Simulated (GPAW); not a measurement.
# zinc-blende (GaP)₁₋ₓ(InP)ₓ at x = 0.25: the P K absorption edge

Aim: the P K edge in zinc-blende (GaP)₁₋ₓ(InP)ₓ at x = 0.25, one member of a composition series.

Calculated with GPAW 26.7.0; X-ray absorption from dipole matrix elements to empty bands, plane-wave PAW LDA.

### 1. Starting point

The cell holds 16 atoms: 6 Ga, 8 P and 2 In. Cell: a = 7.857 Å, b = 7.857 Å, c = 7.857 Å, α = 60.0°, β = 60.0°, γ = 60.0°. 16-atom zinc-blende cell, 2 of 8 Ga sites taken by In at random, lattice constants typed for the ends and interpolated (Vegard).

### 2. Relaxation

The cell was built by hand, so its atoms are relaxed first: near-edge features follow bond lengths closely.

relax.py reads:

```python
import numpy as np
from ase import Atoms
from ase.parallel import parprint, paropen
from gpaw import GPAW, PW, FermiDirac, Mixer, MixerDif, setup_paths
from ase.optimize import BFGS

atoms = Atoms('GaPGaPInPGaPGaPGaPGaPInP',
    cell=[[0, 5.5555, 5.5555],
     [5.5555, 0, 5.5555],
     [5.5555, 5.5555, 0]],
    scaled_positions=[[0.001158, 0.996927, 0.001142],
     [0.122482, 0.126526, 0.12099],
     [0.001066, 0.998325, 0.5004],
     [0.125757, 0.125068, 0.627138],
     [0.001124, 0.498334, 0.998969],
     [0.121556, 0.627469, 0.125752],
     [0.995716, 0.500818, 0.500333],
     [0.123733, 0.624818, 0.627285],
     [0.501031, 0.996225, 0.99989],
     [0.625784, 0.123948, 0.125176],
     [0.498123, 0.000199, 0.500513],
     [0.626951, 0.129121, 0.623486],
     [0.500485, 0.498122, 0.001666],
     [0.624081, 0.624147, 0.124796],
     [0.502658, 0.499326, 0.501767],
     [0.627382, 0.626304, 0.623731]],
    pbc=True)
atoms.calc = GPAW(legacy_gpaw=True, mode=PW(400, force_complex_dtype=True), xc='LDA', setups={},
    kpts={'size': (3, 3, 3), 'gamma': True}, occupations=FermiDirac(0.08),
    charge=0, mixer=Mixer(0.1, 5, 50), maxiter=150,
    convergence={'density': 0.0001, 'eigenstates': 1e-6}, txt='relax.txt')
steps = []
opt = BFGS(atoms, logfile='-')
opt.attach(lambda: steps.append([atoms.get_potential_energy(), float(np.linalg.norm(atoms.get_forces(), axis=1).max())]))
done = opt.run(fmax=0.05, steps=30)
out = dict(done=bool(done), steps=steps, frac=atoms.get_scaled_positions().tolist())
import json
with paropen('out.json', 'w') as f:
    json.dump(out, f)
```

The run is started by

```console
$ OMP_NUM_THREADS=1 mpirun -n 4 gpaw python relax.py
```

Numbers of over 12 decimals in the logs are rounded to 6 here.

The program printed:

```text
Input parameters:
  convergence: {density: 0.0001,
                eigenstates: 1e-06}
  kpts: {gamma: True,
         size: (3, 3, 3)}
  maxiter: 150
  mixer: {backend: pulay,
          beta: 0.1,
          method: separate,
          nmaxold: 5,
          weight: 50}
  mode: {ecut: 400.0,
         force_complex_dtype: True,
         name: pw}
  occupations: {fixmagmom: False,
                name: fermi-dirac,
[...]
Forces in eV/Ang:
[...]
14 In   -0.01720    0.01289   -0.01323
 15 P    -0.02825   -0.00948   -0.01101
Step     Time          Energy          fmax
BFGS:    0 02:10:45      -80.747801        1.885102
BFGS:    1 02:11:09      -80.947577        1.342619
BFGS:    2 02:11:38      -81.219145        0.216018
BFGS:    3 02:11:59      -81.223857        0.164241
BFGS:    4 02:12:17      -81.225537        0.108480
BFGS:    5 02:12:38      -81.226846        0.041088
[key lines of the parts left out:]
Converged after 8 iterations.
Dipole moment: (-25.628524, -24.186307, -25.537323) |e|*Ang
Free energy:    -81.226846
Fermi level: 5.31708
```

Wall time 2.6 min (4 MPI ranks of Arm Neoverse V2, shared host); peak memory 0.33 GiB; 10 min of CPU time.

In 5 steps the energy fell by 479 meV (energies extrapolated to zero smearing) and the largest force to 0.041 eV/Å. Atom 8 (P; the text counts from 1, the script from 0) is among those that moved most, by 0.11 Å.

### 3. The field without a hole

The ground state comes first: it tells whether the system has a gap, which decides how the excited electron is treated.

scf.py reads:

```python
import numpy as np
from ase import Atoms
from ase.parallel import parprint, paropen
from gpaw import GPAW, PW, FermiDirac, Mixer, MixerDif, setup_paths
from gpaw.test import gen
setup_paths.insert(0, '.')
gen('P', name='nch1s', xcname='LDA', corehole=(1, 0, 0), write_xml=True)
from gpaw.mpi import world
world.barrier()

atoms = Atoms('GaPGaPInPGaPGaPGaPGaPInP',
    cell=[[0, 5.5555, 5.5555],
     [5.5555, 0, 5.5555],
     [5.5555, 5.5555, 0]],
    scaled_positions=[[0.9995628, 0.9988151, 0.0005159],
     [0.1297065, 0.1106353, 0.1289548],
     [0.0012999, 0.9995397, 0.4991482],
     [0.1248176, 0.1251189, 0.6253351],
     [0.0001265, 0.4990682, 0.0002178],
     [0.1289777, 0.6284746, 0.1301419],
     [0.9992046, 0.5003809, 0.5003498],
     [0.1159221, 0.6341813, 0.6152209],
     [0.4999396, 0.9986381, 0.9993627],
     [0.6245262, 0.1237773, 0.1252081],
     [0.5000947, 0.0012986, 0.5003879],
     [0.6307702, 0.1120436, 0.6290664],
     [0.4992109, 0.4990163, 0.0009814],
     [0.6152344, 0.6332178, 0.116214],
     [0.5007581, 0.5006422, 0.5011382],
     [0.6289295, 0.6308015, 0.6307794]],
    pbc=True)
atoms.calc = calc = GPAW(legacy_gpaw=True, mode=PW(400, force_complex_dtype=True), xc='LDA', setups={1: 'nch1s'},
    kpts={'size': (3, 3, 3), 'gamma': True}, occupations=FermiDirac(0.05),
    charge=0, mixer=Mixer(0.1, 5, 50), maxiter=150,
    convergence={'density': 0.0001, 'eigenstates': 1e-6}, txt='scf.txt')
energy = atoms.get_potential_energy() + calc.get_reference_energy()
ef = calc.get_fermi_level()
out = dict(energy=energy, fermi=ef, forces=atoms.get_forces().tolist())
parprint(f'all-electron energy {energy:.4f} eV, Fermi level {ef:.4f} eV')
ev = np.array([[calc.get_eigenvalues(k, s) for k in range(len(calc.get_ibz_k_points()))] for s in range(calc.get_number_of_spins())])
out['homo'], out['lumo'], out['counts'] = ev[ev < ef].max(), ev[ev > ef].min(), sorted(set((ev < ef).sum((0, 2)).tolist()))
out['filled'] = (ev[:, 0] < ef).sum(1).tolist()
import json
with paropen('out.json', 'w') as f:
    json.dump(out, f)
```

The run is started by

```console
$ OMP_NUM_THREADS=1 mpirun -n 4 gpaw python scf.py
```

The program printed:

```text
Input parameters:
  convergence: {density: 0.0001,
                eigenstates: 1e-06}
  kpts: {gamma: True,
         size: (3, 3, 3)}
  maxiter: 150
  mixer: {backend: pulay,
          beta: 0.1,
          method: separate,
          nmaxold: 5,
          weight: 50}
  mode: {ecut: 400.0,
         force_complex_dtype: True,
         name: pw}
  occupations: {fixmagmom: False,
                name: fermi-dirac,
                width: 0.05}
  setups: {1: nch1s}

Initialize ...

[... PAW data sets ...]

Reference energy: -710697.763923  # eV

Spin-paired calculation

[... convergence settings ...]
Symmetries present (total): 1
  [... symmetry matrices ...]

27 k-points: 3 x 3 x 3 Monkhorst-Pack grid
14 k-points in the irreducible part of the Brillouin zone
       k-points in crystal coordinates                weights
   0:     0.00000000    0.00000000    0.00000000          1/27
   1:     0.00000000    0.00000000    0.33333333          2/27
   2:     0.00000000    0.33333333   -0.33333333          2/27
   3:     0.00000000    0.33333333    0.00000000          2/27
   4:     0.00000000    0.33333333    0.33333333          2/27
   5:     0.33333333   -0.33333333   -0.33333333          2/27
   6:     0.33333333   -0.33333333    0.00000000          2/27
   7:     0.33333333   -0.33333333    0.33333333          2/27
   8:     0.33333333    0.00000000   -0.33333333          2/27
   9:     0.33333333    0.00000000    0.00000000          2/27
          ...
  13:     0.33333333    0.33333333    0.33333333          2/27

Wave functions: Plane wave expansion
  Cutoff energy: 400.000 eV
  Number of coefficients (min, max): 6201, 6253
  Pulay-stress correction: 0.000000 eV/Ang^3 (de/decut=0.000000)
  Using FFTW library
  Wavefunction extrapolation:
    Improved wavefunction reuse through dual PAW basis

Occupation numbers: Fermi-Dirac:
  width: 0.0500  # eV

Eigensolver
   Davidson(niter=2)

Densities:
  Coarse grid: 40*40*40 grid
  Fine grid: 80*80*80 grid
  Total Charge: 0.000000

Density mixing:
  Method: separate
  Backend: pulay
  Linear mixing parameter: 0.1
  old densities: 5
  Width of damping distribution: 1.1
  Damping of long wavelength oscillations: 50

[... Hamiltonian set-up ...]
Number of atoms: 16
Number of atomic orbitals: 74
Number of bands in calculation: 55
Number of valence electrons: 84
Bands to converge: occupied

... initialized

Initializing position-dependent things.

Density initialized from atomic densities
Creating initial wave functions:
  55 bands from LCAO basis set

                     Ga
                       Ga            Ga

                          P

                 P   In
                   P
             Ga           Ga
          P             P
              Ga
               P
                 P
           In
        P

Atomic positions and initial magnetic moments

Positions:
   0 Ga     5.551783    5.555937   11.101988    ( 0.0000,  0.0000,  0.0000)
   1 P      1.331043    1.436993    1.335219    ( 0.0000,  0.0000,  0.0000)
   2 Ga     8.325961    2.780239    5.560164    ( 0.0000,  0.0000,  0.0000)
   3 P      4.169147    4.167473    1.388522    ( 0.0000,  0.0000,  0.0000)
   4 In     2.773783    0.001913    2.773276    ( 0.0000,  0.0000,  0.0000)
   5 P      4.214494    1.439539    4.208026    ( 0.0000,  0.0000,  0.0000)
   6 Ga     5.559559    8.330774    8.330947    ( 0.0000,  0.0000,  0.0000)
[...]
13 P      4.163468    4.063562    6.935776    ( 0.0000,  0.0000,  0.0000)
  14 In     5.565391    5.566035    5.563279    ( 0.0000,  0.0000,  0.0000)
  15 P      7.008713    6.998313    6.998436    ( 0.0000,  0.0000,  0.0000)

Unit cell:
           periodic     x           y           z      points  spacing
  1. axis:    yes    0.000000    5.555500    5.555500    40     0.1604
  2. axis:    yes    5.555500    0.000000    5.555500    40     0.1604
  3. axis:    yes    5.555500    5.555500    0.000000    40     0.1604

  Lengths:   7.856663   7.856663   7.856663
  Angles:   60.000000  60.000000  60.000000

Effective grid spacing dv^(1/3) = 0.1750

iter:   1   -83.239203
iter:   2   -82.578480   -1.61  -0.93
iter:   3   -81.376768   -1.42  -0.99
iter:   4   -81.292076   -2.83  -1.39
iter:   5   -81.280027   -2.38  -1.50
iter:   6   -81.266597c  -2.51  -2.06
iter:   7   -81.229384   -3.39  -1.98
iter:   8   -81.227661c  -4.00  -2.47
iter:   9   -81.228836c  -4.14  -2.68
iter:  10   -81.226865c  -4.43  -2.69
iter:  11   -81.226848c  -5.60  -3.47
iter:  12   -81.226907c  -5.53  -3.53
iter:  13   -81.226823c  -5.75  -3.41
iter:  14   -81.226823c  -7.21c -4.02c

Converged after 14 iterations.

Dipole moment: (-25.627431, -24.185764, -25.536080) |e|*Ang

Energy contributions relative to reference atoms: (reference = -710697.763923)

Kinetic:       +176.973369
Potential:     -157.980254
External:        +0.000000
XC:            -100.857493
Entropy (-ST):   -0.000006
Local:           +0.637558
SIC:             +0.000000
--------------------------
Free energy:    -81.226826
Extrapolated:   -81.226823

Showing only first 2 kpts
 Kpt  Band  Eigenvalues  Occupancy
  0    40      4.73465    1.99998
  0    41      4.80827    1.99991
  0    42      5.78961    0.00013
  0    43      5.94651    0.00001

  1    40      4.39535    2.00000
  1    41      4.41261    2.00000
  1    42      6.27877    0.00000
  1    43      6.56225    0.00000

Fermi level: 5.30651

Gap: 0.981 eV
Transition (v -> c):
  (s=0, k=0, n=41, [0.00, 0.00, 0.00]) -> (s=0, k=0, n=42, [0.00, 0.00, 0.00])
No difference between direct/indirect transitions

Forces in eV/Ang:
  0 Ga    0.00323   -0.00715    0.01105
  1 P     0.01535   -0.01070    0.01212
  2 Ga    0.03162   -0.01225    0.00662
  3 P    -0.01044    0.00296    0.00277
  4 In   -0.00961    0.02118   -0.00461
  5 P    -0.00406   -0.01519   -0.00101
  6 Ga   -0.01910   -0.00095   -0.02324
[...]
13 P     0.00435    0.01412    0.00815
 14 In   -0.01994    0.02202   -0.01534
 15 P    -0.02871   -0.00929   -0.01095
Scalar-relativistic atomic LDA calculation for P (Phosphorus, Z=15)
Core hole in 1s state (1s occupation: 2.0)
450 radial gridpoints.
|------------------------------------------------|
|------------------------------------------------|
[... the atom generator's iteration count ...]

Energy contributions:
-------------------------
Kinetic:     +341.479749
XC:           -21.839194
Potential:   -660.402537
-------------------------
Total:       -340.761981

state      eigenvalue         ekin         rmax
-----------------------------------------------
1s^2.0 :   -76.281580   106.327718        0.068
2s^2.0 :    -6.362337    15.621703        0.420
2p^6.0 :    -4.575935    14.804944        0.354
3s^2.0 :    -0.515028     2.181743        1.565
3p^3.0 :    -0.205646     1.462587        1.827
-----------------------------------------------
(units: Bohr and Hartree)

Generating PAW setup
Kinetic energy of the core from tauc = 333.550059
Cutoffs:
rc(s)=1.800
rc(p)=1.800
rc(d)=1.800
rc(vbar)=1.620
rc(comp)=1.800
rc(nct)=1.800

Kinetic energy of the core states: 332.728503
Charge: 0.0
Core electrons: 10.0
Valence electrons: 5.0
Pseudo-core charge: 0.181656
Shape function alpha=3.086
Pseudo-electron charge 5.454854
state    eigenvalue         norm
--------------------------------
3s(2) :    -0.515028     1.126397
*s    :     0.484972
3p(3) :    -0.205646     1.006802
*p    :     0.794354
*d    :     0.000000
--------------------------------

Diagonalizing with gridspacing h=0.050

state   all-electron     PAW
-------------------------------
3s:      -0.515028    -0.515337
3p:      -0.205646    -0.205904
*d:                    0.038554
*f:                    0.072541
-------------------------------
all-electron energy -710778.9907 eV, Fermi level 5.3065 eV
```

Wall time 40 s (4 MPI ranks); peak memory 0.32 GiB.

The mesh shows a gap of 0.98 eV. The excited electron is kept all the same, so that all members of the series, with or without a gap, are treated alike.

### 4. Reference energy of the cell

The photon energy needs a difference of total energies, so the cell and mesh of the coming hole run are first run without a hole.

Changes to scf.py since step 3:

```diff
@@ -32,3 +32,3 @@
 atoms.calc = calc = GPAW(legacy_gpaw=True, mode=PW(400, force_complex_dtype=True), xc='LDA', setups={1: 'nch1s'},
-    kpts={'size': (3, 3, 3), 'gamma': True}, occupations=FermiDirac(0.05),
+    kpts={'size': (3, 3, 3), 'gamma': True}, occupations=FermiDirac(0.02),
     charge=0, mixer=Mixer(0.1, 5, 50), maxiter=150,
```

The program printed:

```text
Input parameters:
  convergence: {density: 0.0001,
                eigenstates: 1e-06}
  kpts: {gamma: True,
         size: (3, 3, 3)}
  maxiter: 150
  mixer: {backend: pulay,
          beta: 0.1,
          method: separate,
          nmaxold: 5,
          weight: 50}
  mode: {ecut: 400.0,
         force_complex_dtype: True,
         name: pw}
  occupations: {fixmagmom: False,
                name: fermi-dirac,
[...]
3s(2) :    -0.515028     1.126397
*s    :     0.484972
3p(3) :    -0.205646     1.006802
*p    :     0.794354
*d    :     0.000000
--------------------------------

Diagonalizing with gridspacing h=0.050

state   all-electron     PAW
-------------------------------
3s:      -0.515028    -0.515337
3p:      -0.205646    -0.205904
*d:                    0.038554
*f:                    0.072541
-------------------------------
all-electron energy -710778.9907 eV, Fermi level 5.3001 eV
[key lines of the parts left out:]
Converged after 14 iterations.
Dipole moment: (-25.627431, -24.185763, -25.536080) |e|*Ang
Free energy:    -81.226825
Fermi level: 5.30006
```

Elapsed: 42 s, on 4 MPI ranks; peak memory 0.33 GiB; 2.8 min of CPU time.

Reference energy: -710778.991 eV with the cores included.

(Part 1 of 3 ends here.)

[Banner, clock and machine lines of the logs are left out without a mark of their own.]

[Logs are printed without paths, hosts, clocks, repeated set-up lines and the standing remarks that a program may print on its own settings, such as how far it seeks lower states.]

[Hosts, paths, dates, database ids (printed as entryN), source tags and the programs' standing remarks are cut or masked in the printed files.]

[Lists of maxima count a maximum above −3 eV only where it reaches 4 % of the highest in the window and stands out from its surroundings by 2 % of it (1.5 % where it reaches 55 %); shoulders and weaker maxima are passed over, and of the rest the first, up to two pre-edge ones and the few strongest are named.]
